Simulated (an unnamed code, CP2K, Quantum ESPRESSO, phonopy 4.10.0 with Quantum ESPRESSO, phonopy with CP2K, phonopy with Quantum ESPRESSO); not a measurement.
# KBe3 (Fm-3m): zone-centre modes from displaced atoms, part 2 of 3

Wanted: relaxed cell and Γ modes of KBe3 (Fm-3m), from more than one program.

unnamed code; DFT PBE, scalar-relativistic, plane waves, PAW (first level; the others are named where they enter).

So far. Step 4 (Relaxation): Little changed from the start: no atom moved by 0.005 Å and no cell edge by 0.1 %. Step 5 (Tight relaxation): The pressure is down to 0.009 GPa, small enough for phonons.

The structure was built from a prototype and need not be the compound's stable phase.

### 6. Reference phonons by linear response

Linear response needs no supercell and no finite shift, so it serves as the reference.

File input.yaml:

```yaml
crystal:
  lattice:
    - [-3.2166672739, 0.0, 3.2166672739]
    - [0.0, 3.2166672739, 3.2166672739]
    - [-3.2166672739, 3.2166672739, 0.0]
  atoms:
    - { symbol: K, position: [0.0, 0.0, 0.0] }
    - { symbol: Be, position: [0.5, 0.5, 0.5] }
    - { symbol: Be, position: [0.75, 0.75, 0.75] }
    - { symbol: Be, position: [0.25, 0.25, 0.25] }
kpoints:
  mp_grid: { grid: [10, 10, 10] }
hamiltonian:
  xc: pbe
scf:
  occupations: { method: fermi_dirac, width: 0.1 }
output:
  eigenvalues: true
phonons:
  method: dfpt
```

Command:

```bash
$ dft run input.yaml --threads 2 --pin off --max-ram 5120MiB --backend cpu --events-out ev --progress --plain --runs-dir out
```

Numbers of over 12 decimals in the logs are rounded to 6 here.

Log:

```text
zone centre: on kpoints.mp_grid the ground state, and the responses unless they are solved on pairs of k-points, stand on 102 of the mesh's 1000 k-points, reduced under 8 symmetry operations, with k and −k counted as one. Each operation leaves every solved displacement unchanged or reverses it
[...]
Crystal: 4 atoms, lattice volume = 66.565 Å³
Basis set: ecut = 420 eV, 1291 PW (Γ), exchange–correlation on 64×64×64 points (8 copies of the dense FFT grid, shifted against one another)
Bands: 12, of which v1, the nominal top of the filled ones, is band 8 counted from 1 (7 counted from 0)
Symmetry: 48 space group operations
k-points: 102 of 1000 (irreducible under 8 space group operations, time reversal used)
[...]
SCF iter   1: F=—  HF=-1810.656380 eV  |F-HF|=—  |Δ(HF+E_count)|=         —  Δρ=1.60e-3  dr2=2.36e-3  ethr=1.77e-3  ⟨swp⟩=6.2  Hψ=7704  notcnv=0
[...]
SCF iter   8: F=-1810.654324 eV  HF=-1810.654324 eV  |F-HF|=2.27e-12  |Δ(HF+E_count)|=  6.09e-11  Δρ=1.08e-7  dr2=7.83e-12  ethr=1.00e-12  ⟨swp⟩=3.9  Hψ=5521  notcnv=0
SCF 1 converged in 8 iterations: F = -1810.654324 eV  dr2 = 7.83e-12
[...]
DFPT response loops at Γ: preconditioner auto → Kerker (q_TF=auto, 2.128 Å⁻¹) (partly filled bands, converged f_vac=0.000); β = 1.00, the filter's whole step (`scf.mixing.beta` (0.50) is not read by the response loops under this deck's `scf.mixing.preconditioner`; to damp them name `kerker` or `kerker_dos`, under which they read `scf.mixing.beta`, and type it under 1.00, their step now; both keys bind the ground state too); Broyden in place of MSR1
SCF converged after 8 iterations
Free energy (F): -1810.654324 eV
[...]
Internal energy: -1810.570063 eV  (E = F + TS)
E sigma→0 (E₀):  -1810.612194 eV
Entropy (-TS):   -0.084261 eV (-21.065 meV/atom)
Fermi energy:    4.649352 eV
[...]
--- Band table (eV; the first three rows and the last of 102) ---
  k-point 0: bands = [... 4 lower, -1.4229, 5.2670, 5.2670, 5.2670, 7.0510, 7.0510, 7.0510, 7.5062]
  k-point 1: bands = [... 4 lower, -1.3011, 4.7300, 5.2490, 5.2490, 6.9719, 6.9719, 7.1219, 7.9589]
  k-point 2: bands = [... 4 lower, -0.9509, 3.7916, 5.1485, 5.1485, 6.9406, 6.9406, 7.0462, 8.8776]
  k-point 101: bands = [... 4 lower, 1.3028, 2.0506, 3.6773, 4.3568, 4.3568, 8.1946, 9.7007, 9.7007]
--- Phonons (Γ-DFPT): 3 representative perturbations + reference, on 102 of 1000 k-points (Σ response iterations 9) ---
  k mesh reduced under 8 symmetry operations, with k and −k counted as one. Each operation leaves every solved displacement unchanged or reverses it
  ASR residual: 5.446e-5 → 0.000e0 eV/Å²; symmetrization residual: 5.743e-7 eV/Å²
  ASR residual per site (eV/Å²): 5.45e-5 4.58e-6 1.09e-6 1.09e-6
  Γ frequencies (cm⁻¹): -213.36 -213.36 -213.36 0.00 0.00 0.00 99.39 99.39 99.39 337.87 337.87 337.87
  non-analytic LO–TO correction: not included (Born effective charges unavailable; polar crystals: no LO–TO splitting at Γ)
```

It took 13 s on 2 threads of Arm Neoverse V2, shared host; peak memory 0.56 GiB.

Numbers from this step:

| Property | Result |
| --- | --- |
| sum-rule residual before enforcement | 5.45e-5 eV/Å² |
| highest optical zone-centre mode (no LO-TO term) | 337.9 cm⁻¹ |
| lowest optical zone-centre mode | -213.4 cm⁻¹ |

No LO-TO term; unit eigenvectors of the mass-weighted matrix. The modes at Γ (shares of kinetic energy by element, %) (negative means imaginary):

```tsv
mode	frequency (cm⁻¹)	symmetry	K %	Be %
1	-213.4	T2g	0	100
2	-213.4	T2g	0	100
3	-213.4	T2g	0	100
4	0.0	T1u	59	41
5	0.0	T1u	59	41
6	0.0	T1u	59	41
7	99.4	T1u	1	99
8	99.4	T1u	1	99
9	99.4	T1u	1	99
10	337.9	T1u	39	61
11	337.9	T1u	39	61
12	337.9	T1u	39	61
```

Displacements in mode 2 (-213.4 cm⁻¹), the largest set to 1:
```
K1   0.00  0.00  0.00
Be2  0.00  0.00  0.00
Be3  0.19  0.53  1.00
Be4 -0.19 -0.53 -1.00
```

Displacements in mode 12 (337.9 cm⁻¹), the largest set to 1:
```
K1   0.00  0.00  0.59
Be2  0.00  0.00 -0.55
Be3  0.00  0.00 -1.00
Be4  0.00  0.00 -1.00
```

The lowest optical mode at Γ is imaginary, 213i cm⁻¹.

### 7. The level's own cell, Quantum ESPRESSO PBE

A level has its own equilibrium cell, which is sought here; levels that aren't relaxed below take the first one's cell. Plane waves with GBRV ultrasoft potentials: the basis doesn't move with the atoms and converges with the cutoff.

This step: DFT PBE, plane waves, GBRV ultrasoft pseudopotentials (Quantum ESPRESSO 7.5).

File relax.py:

```python
import os
import numpy as np
from ase.io import read, write
from ase.calculators.espresso import Espresso, EspressoProfile
from ase.constraints import FixSymmetry
from ase.optimize import BFGS
from ase.filters import FrechetCellFilter

def calculator(label):
    return Espresso(profile=EspressoProfile(command='mpirun -n 2 pw.x -nk 2', pseudo_dir=os.path.abspath('pseudo')), directory=label,
                    pseudopotentials={'K': 'K.upf', 'Be': 'Be.upf'}, kpts=(10, 10, 10),
                    input_data=dict(ecutwfc=45.0, ecutrho=270.0, occupations='smearing', smearing='fd', degauss=0.00735, conv_thr=1e-10,
                                    mixing_beta=0.7, electron_maxstep=200, tprnfor=True, tstress=True))

atoms = read('POSCAR')
atoms.set_constraint(FixSymmetry(atoms, symprec=1e-3))
atoms.calc = calculator('relax')
opt = BFGS(FrechetCellFilter(atoms), trajectory='relax.traj')
if not opt.run(fmax=0.002, steps=80):
    raise RuntimeError('relaxation not converged')
print('cell', atoms.cell.cellpar().round(4), 'volume per atom', round(atoms.get_volume() / len(atoms), 4))
```

File POSCAR:

```
K  Be
 1.0000000000000000
    -3.2166672739339877   -0.0000000000000000    3.2166672739339877
     0.0000000000000000    3.2166672739339877    3.2166672739339877
    -3.2166672739339877    3.2166672739339877   -0.0000000000000000
 K   Be 
   1   3
Direct
  0.0000000000000000 -0.0000000000000000  0.0000000000000000
  0.5000000000000000  0.5000000000000000  0.5000000000000000
  0.7500000000000000  0.7500000000000000  0.7500000000000000
  0.2500000000000000  0.2500000000000000  0.2500000000000000
```

Command:

```bash
$ python relax.py
```

Log:

```text
[clock times left out]
Step          Energy          fmax
BFGS:    0    -1922.922274        0.021987
BFGS:    1    -1922.922294        0.020989
BFGS:    2    -1922.922149        0.000441
cell [ 4.5412  4.5412  4.5412 60.     60.     60.    ] volume per atom 16.5552
```

Step by step:

```tsv
step	energy less that of the first step (eV)	volume (Å³)
1	0.0000	66.57
2	0.0000	66.55
3	0.0001	66.22
```

```tsv
conventional cell, symmetrised	before	after	change
a (Å)	6.433	6.422	-0.2 %
b (Å)	6.433	6.422	-0.2 %
c (Å)	6.433	6.422	-0.2 %
volume (Å³/atom)	16.64	16.56	-0.5 %
```

The relaxed structure:

```
K Be
1.0
    -3.21111    0.00000    3.21111
     0.00000    3.21111    3.21111
    -3.21111    3.21111    0.00000
K Be
1 3
Direct
  0.00000 0.00000 0.00000
  0.50000 0.50000 0.50000
  0.75000 0.75000 0.75000
  0.25000 0.25000 0.25000
```

Numbers from this step:

| Quantity | Value |
| --- | --- |
| volume per atom | 16.56 Å³ |

Its volume is 0.5 % below that of the first level.

### 8. Displaced cells, Quantum ESPRESSO PBE (own cell)

At the zone centre all cells move alike, so single atoms of the unit cell are moved, by 0.03 Å along the few directions that symmetry leaves unlike.

File forces.py:

```python
import os
import numpy as np
from ase.io import read, write
from ase.calculators.espresso import Espresso, EspressoProfile
from glob import glob

def calculator(label):
    return Espresso(profile=EspressoProfile(command='mpirun -n 2 pw.x -nk 2', pseudo_dir=os.path.abspath('pseudo')), directory=label,
                    pseudopotentials={'K': 'K.upf', 'Be': 'Be.upf'}, kpts=(10, 10, 10),
                    input_data=dict(ecutwfc=45.0, ecutrho=270.0, occupations='smearing', smearing='fd', degauss=0.00735, conv_thr=1e-10,
                                    mixing_beta=0.7, electron_maxstep=200, tprnfor=True, tstress=False))

forces = []
for name in sorted(glob('POSCAR-*')):
    atoms = read(name, format='vasp')
    atoms.calc = calculator(name.replace('POSCAR', 'disp'))
    forces.append(atoms.get_forces())
    print(name, 'energy', round(atoms.get_potential_energy(), 6), 'eV  largest force', round(float(abs(forces[-1]).max()), 5), 'eV/A', flush=True)
np.save('forces.npy', np.array(forces))
```

File POSCAR:

```
K  Be
 1.0000000000000000
    -3.2111079000000013    0.0000000000000000    3.2111079000000013
     0.0000000000000000    3.2111079000000000    3.2111079000000018
    -3.2111079000000013    3.2111078999999996    0.0000000000000000
 K   Be 
   1   3
Direct
 -0.0000000000000000  0.0000000000000000  0.0000000000000000
  0.5000000000000000  0.5000000000000001  0.5000000000000000
  0.7500000000000000  0.7500000000000001  0.7500000000000000
  0.2500000000000000  0.2500000000000001  0.2500000000000000
```

File displace.py:

```python
import phonopy
from phonopy.interface.calculator import read_crystal_structure, write_supercells_with_displacements

cell, info = read_crystal_structure('POSCAR', interface_mode='vasp')
ph = phonopy.Phonopy(cell, supercell_matrix=[1, 1, 1], primitive_matrix='P')
ph.generate_displacements(distance=0.03)
write_supercells_with_displacements('vasp', ph.supercell, ph.supercells_with_displacements)
ph.save('phonopy_disp.yaml')
print(len(ph.supercells_with_displacements), 'displaced supercells of', len(ph.supercell), 'atoms')
```

Command:

```bash
$ python displace.py
$ python forces.py
```

Log:

```text
POSCAR-001 energy -1922.919202 eV  largest force 0.13894 eV/A
POSCAR-002 energy -1922.921856 eV  largest force 0.03173 eV/A
POSCAR-003 energy -1922.922018 eV  largest force 0.0537 eV/A
```

The largest force components lie between 0.032 and 0.14 eV/Å.

### 9. From forces to phonons, Quantum ESPRESSO PBE (own cell)

Forces over shifts give the constants, symmetry fills in the rest, and the drift of the forces is removed so that the acoustic modes vanish at Γ.

File phonons.py:

```python
import numpy as np
import phonopy

ph = phonopy.load('phonopy_disp.yaml', produce_fc=False, is_nac=False)
f = np.load('forces.npy')
ph.forces = f - f.mean(axis=1, keepdims=True)
ph.produce_force_constants()
ph.symmetrize_force_constants()
ph.run_qpoints([[0, 0, 0]])
print('THz', np.round(ph.qpoints.frequencies[0], 3))
ph.set_irreps([0, 0, 0], degeneracy_tolerance=0.05)
ph.show_irreps()
```

Command:

```bash
$ python phonons.py
```

Log:

```text
THz [-6.39  -6.39  -6.39   0.     0.     0.     3.346  3.346  3.346 10.174
 10.174 10.174]

-------------------------------
  Irreducible representations
-------------------------------
q-point: [0. 0. 0.]
Point group: m-3m
Point group at q-point: m-3m

Original rotation matrices:

     1         2         3         4         5         6
 --------  --------  --------  --------  --------  --------
  1  0  0  -1  0  0   1  1  1  -1 -1 -1   0  1  0   0 -1  0
  0  1  0   0 -1  0   0  0 -1   0  0  1   1  0  0  -1  0  0
  0  0  1   0  0 -1  -1  0  0   1  0  0  -1 -1 -1   1  1  1

     7         8         9        10        11        12
 --------  --------  --------  --------  --------  --------
  0  0 -1   0  0  1   0  0  1   0  0 -1  -1  0  0   1  0  0
  1  1  1  -1 -1 -1  -1 -1 -1   1  1  1   0 -1  0   0  1  0
  0 -1  0   0  1  0   1  0  0  -1  0  0   1  1  1  -1 -1 -1

    13        14        15        16        17        18
 --------  --------  --------  --------  --------  --------
 -1 -1 -1   1  1  1   0 -1  0   0  1  0   0  0  1   0  0 -1
  0  0  1   0  0 -1  -1  0  0   1  0  0   0  1  0   0 -1  0
  0  1  0   0 -1  0   0  0 -1   0  0  1  -1 -1 -1   1  1  1

    19        20        21        22        23        24
 --------  --------  --------  --------  --------  --------
 -1  0  0   1  0  0  -1 -1 -1   1  1  1   0 -1  0   0  1  0
  0  0 -1   0  0  1   1  0  0  -1  0  0   1  1  1  -1 -1 -1
  0 -1  0   0  1  0   0  0  1   0  0 -1  -1  0  0   1  0  0

    25        26        27        28        29        30
 --------  --------  --------  --------  --------  --------
  1  0  0  -1  0  0   1  1  1  -1 -1 -1   0  1  0   0 -1  0
 -1 -1 -1   1  1  1   0 -1  0   0  1  0   0  0  1   0  0 -1
  0  1  0   0 -1  0   0  0 -1   0  0  1   1  0  0  -1  0  0

    31        32        33        34        35        36
 --------  --------  --------  --------  --------  --------
  0  0 -1   0  0  1  -1 -1 -1   1  1  1   0 -1  0   0  1  0
[...]
37        38        39        40        41        42
 --------  --------  --------  --------  --------  --------
[...]
43        44        45        46        47        48
 --------  --------  --------  --------  --------  --------
[...]
Transformation matrix:

-0.500  0.000 -0.500
 0.000  0.500  0.500
 0.500  0.500  0.000

Rotation matrices after transformation matrix:

     E         i        C4        S4       C4^2       sgh
 --------  --------  --------  --------  --------  --------
[...]
C4        S4       C4^2       sgh       C2        sgd
 --------  --------  --------  --------  --------  --------
[...]
C4^2       sgh       C2        sgd       C3        S6
 --------  --------  --------  --------  --------  --------
[...]
C2        sgd       C3        S6        C4        S4
 --------  --------  --------  --------  --------  --------
[...]
C3        S6        C2        sgd       C3        S6
 --------  --------  --------  --------  --------  --------
[...]
C4        S4        C3        S6        C4        S4
 --------  --------  --------  --------  --------  --------
[...]
0  1  0   0 -1  0   0  0  1   0  0 -1   0  0  1   0  0 -1
  1  0  0  -1  0  0   1  0  0  -1  0  0   0 -1  0   0  1  0

    C3        S6        C2        sgd       C3        S6
 --------  --------  --------  --------  --------  --------
  0 -1  0   0  1  0  -1  0  0   1  0  0   0 -1  0   0  1  0
  0  0  1   0  0 -1   0  0  1   0  0 -1   0  0 -1   0  0  1
 -1  0  0   1  0  0   0  1  0   0 -1  0   1  0  0  -1  0  0

    C2        sgd       C3        S6        C4        S4
 --------  --------  --------  --------  --------  --------
 -1  0  0   1  0  0   0  1  0   0 -1  0   1  0  0  -1  0  0
  0  0 -1   0  0  1   0  0 -1   0  0  1   0  0 -1   0  0  1
  0 -1  0   0  1  0  -1  0  0   1  0  0   0  1  0   0 -1  0

Character table:

  1 (  -6.390): T2g
    ( 3,   0.0) ( 3,   0.0) ( 1, 180.0) ( 1, 180.0) ( 1, 180.0) ( 1, 180.0)
    ( 1, 180.0) ( 1, 180.0) ( 1, 180.0) ( 1, 180.0) ( 1,   0.0) ( 1,   0.0)
    ( 1, 180.0) ( 1, 180.0) ( 1,   0.0) ( 1,   0.0) ( 0,   0.0) ( 0,   0.0)
    ( 1,   0.0) ( 1,   0.0) ( 0,   0.0) ( 0,   0.0) ( 1, 180.0) ( 1, 180.0)
    ( 0,   0.0) ( 0,   0.0) ( 1,   0.0) ( 1,   0.0) ( 0,   0.0) ( 0,   0.0)
    ( 1, 180.0) ( 1, 180.0) ( 0,   0.0) ( 0,   0.0) ( 1, 180.0) ( 1, 180.0)
    ( 0,   0.0) ( 0,   0.0) ( 1,   0.0) ( 1,   0.0) ( 0,   0.0) ( 0,   0.0)
    ( 1,   0.0) ( 1,   0.0) ( 0,   0.0) ( 0,   0.0) ( 1, 180.0) ( 1, 180.0)

  4 (  -0.000): T1u
    ( 3,   0.0) ( 3, 180.0) ( 1,   0.0) ( 1, 180.0) ( 1, 180.0) ( 1,   0.0)
    ( 1,   0.0) ( 1, 180.0) ( 1, 180.0) ( 1,   0.0) ( 1, 180.0) ( 1,   0.0)
    ( 1, 180.0) ( 1,   0.0) ( 1, 180.0) ( 1,   0.0) ( 0,   0.0) ( 0,   0.0)
    ( 1, 180.0) ( 1,   0.0) ( 0,   0.0) ( 0,   0.0) ( 1,   0.0) ( 1, 180.0)
    ( 0,   0.0) ( 0,   0.0) ( 1, 180.0) ( 1,   0.0) ( 0,   0.0) ( 0,   0.0)
    ( 1,   0.0) ( 1, 180.0) ( 0,   0.0) ( 0,   0.0) ( 1,   0.0) ( 1, 180.0)
    ( 0,   0.0) ( 0,   0.0) ( 1, 180.0) ( 1,   0.0) ( 0,   0.0) ( 0,   0.0)
    ( 1, 180.0) ( 1,   0.0) ( 0,   0.0) ( 0,   0.0) ( 1,   0.0) ( 1, 180.0)

  7 (   3.346): T1u
[...]
10 (  10.174): T1u
    ( 3,   0.0) ( 3, 180.0) ( 1,   0.0) ( 1, 180.0) ( 1, 180.0) ( 1,   0.0)
    ( 1,   0.0) ( 1, 180.0) ( 1, 180.0) ( 1,   0.0) ( 1, 180.0) ( 1,   0.0)
    ( 1, 180.0) ( 1,   0.0) ( 1, 180.0) ( 1,   0.0) ( 0,   0.0) ( 0,   0.0)
    ( 1, 180.0) ( 1,   0.0) ( 0,   0.0) ( 0,   0.0) ( 1,   0.0) ( 1, 180.0)
    ( 0,   0.0) ( 0,   0.0) ( 1, 180.0) ( 1,   0.0) ( 0,   0.0) ( 0,   0.0)
    ( 1,   0.0) ( 1, 180.0) ( 0,   0.0) ( 0,   0.0) ( 1,   0.0) ( 1, 180.0)
    ( 0,   0.0) ( 0,   0.0) ( 1, 180.0) ( 1,   0.0) ( 0,   0.0) ( 0,   0.0)
    ( 1, 180.0) ( 1,   0.0) ( 0,   0.0) ( 0,   0.0) ( 1,   0.0) ( 1, 180.0)
```

Worked out from the results:

* highest optical zone-centre mode (no LO-TO term): 339.4 cm⁻¹
* lowest optical zone-centre mode: -213.1 cm⁻¹

No LO-TO term; unit eigenvectors of the mass-weighted matrix. The modes at Γ (shares of kinetic energy by element, %) (negative means imaginary):

```tsv
mode	frequency (cm⁻¹)	symmetry	K %	Be %
1	-213.1	T2g	0	100
2	-213.1	T2g	0	100
3	-213.1	T2g	0	100
4	0.0	T1u	59	41
5	0.0	T1u	59	41
6	0.0	T1u	59	41
7	111.6	T1u	1	99
8	111.6	T1u	1	99
9	111.6	T1u	1	99
10	339.4	T1u	39	61
11	339.4	T1u	39	61
12	339.4	T1u	39	61
```

The highest optical mode goes from 337.9 cm⁻¹ in the first level to 339.4 cm⁻¹, in a cell 0.5 % smaller.

### 10. The two compared: unnamed-code PBE and Quantum ESPRESSO PBE GBRV ultrasoft 45 (own cell)

Both runs label their modes, so like is set beside like.

Worked out from the results:

```yaml
root_mean_square_difference: 7.1 cm⁻¹
largest_difference: 12.2 cm⁻¹
```

Optical modes, paired by symmetry label. Frequencies side by side, by row:

```tsv
q (reciprocal lattice)	mode	unnamed-code PBE (cm⁻¹)	Quantum ESPRESSO PBE GBRV ultrasoft 45 (own cell) (cm⁻¹)
0 0 0	1	-213.4	-213.1
0 0 0	2	-213.4	-213.1
0 0 0	3	-213.4	-213.1
0 0 0	7	99.4	111.6
0 0 0	8	99.4	111.6
0 0 0	9	99.4	111.6
0 0 0	10	337.9	339.4
0 0 0	11	337.9	339.4
0 0 0	12	337.9	339.4
```

The largest difference on the solved modes is 12.2 cm⁻¹, 3.6 % of the first level's highest frequency, on a mode that goes from 99 to 112 cm⁻¹.

### 11. Displaced cells, CP2K GFN1-xTB

Extended tight binding keeps a minimal basis and fitted matrix elements, to save cost against DFT; its parameters were fitted to molecules.

This step: GFN1-xTB tight binding, periodic (CP2K 2026.2).

File forces.py:

```python
import os
import numpy as np
from ase.io import read, write
from ase.calculators.cp2k import CP2K
from glob import glob

INP = '''&FORCE_EVAL
 &DFT
  &QS
   METHOD xTB
   EPS_DEFAULT 1E-12
   &XTB
    GFN_TYPE 1
    DO_EWALD T
    CHECK_ATOMIC_CHARGES F
   &END
  &END
  &POISSON
   &EWALD
    EWALD_TYPE SPME
    ALPHA 1.0
    GMAX 75
   &END
  &END
  &KPOINTS
   SCHEME MONKHORST-PACK 10 10 10
   GAMMA_CENTERED T
  &END
  &SCF
   EPS_SCF 1E-6
   SCF_GUESS ATOMIC
   ADDED_MOS 8
   &DIAGONALIZATION
   &END
   &MIXING
    METHOD BROYDEN_MIXING
    ALPHA 0.2
    NBUFFER 10
   &END
   &SMEAR
    METHOD FERMI_DIRAC
    ELECTRONIC_TEMPERATURE 1160
   &END
  &END
 &END
&END'''

def calculator(label):
    return CP2K(command='mpirun -n 2 cp2k.psmp -s', label=label, xc=None, basis_set=None, basis_set_file=None, potential_file=None,
                pseudo_potential=None, cutoff=None, max_scf=200, poisson_solver=None, stress_tensor=False, print_level='MEDIUM', inp=INP)

forces = []
for name in sorted(glob('POSCAR-*')):
    atoms = read(name, format='vasp')
    atoms.calc = calculator(name.replace('POSCAR', 'disp'))
    forces.append(atoms.get_forces())
    print(name, 'energy', round(atoms.get_potential_energy(), 6), 'eV  largest force', round(float(abs(forces[-1]).max()), 5), 'eV/A', flush=True)
    atoms.calc.close()
np.save('forces.npy', np.array(forces))
```

File POSCAR:

```
K  Be
 1.0000000000000000
    -3.2166672739339877   -0.0000000000000000    3.2166672739339877
     0.0000000000000000    3.2166672739339877    3.2166672739339877
    -3.2166672739339877    3.2166672739339877   -0.0000000000000000
 K   Be 
   1   3
Direct
  0.0000000000000000 -0.0000000000000000  0.0000000000000000
  0.5000000000000000  0.5000000000000000  0.5000000000000000
  0.7500000000000000  0.7500000000000000  0.7500000000000000
  0.2500000000000000  0.2500000000000000  0.2500000000000000
```

displace.py is that of step 8.

Command:

```bash
$ python displace.py
$ python forces.py
```

Log:

```text
POSCAR-001 energy -70.585063 eV  largest force 0.09379 eV/A
POSCAR-002 energy -70.587435 eV  largest force 0.01815 eV/A
POSCAR-003 energy -70.586672 eV  largest force 0.04601 eV/A
```

The largest force components lie between 0.018 and 0.094 eV/Å.

[end of part 2 of 3]

[Host names and launcher messages were left out of these logs when they were recorded.]

[Logs are printed without paths, hosts, clocks, repeated set-up lines and the standing remarks that a program may print on its own settings, such as how far it seeks lower states.]

[Hosts, paths, dates, database ids (printed as entryN), source tags and the programs' standing remarks are cut or masked in the printed files.]
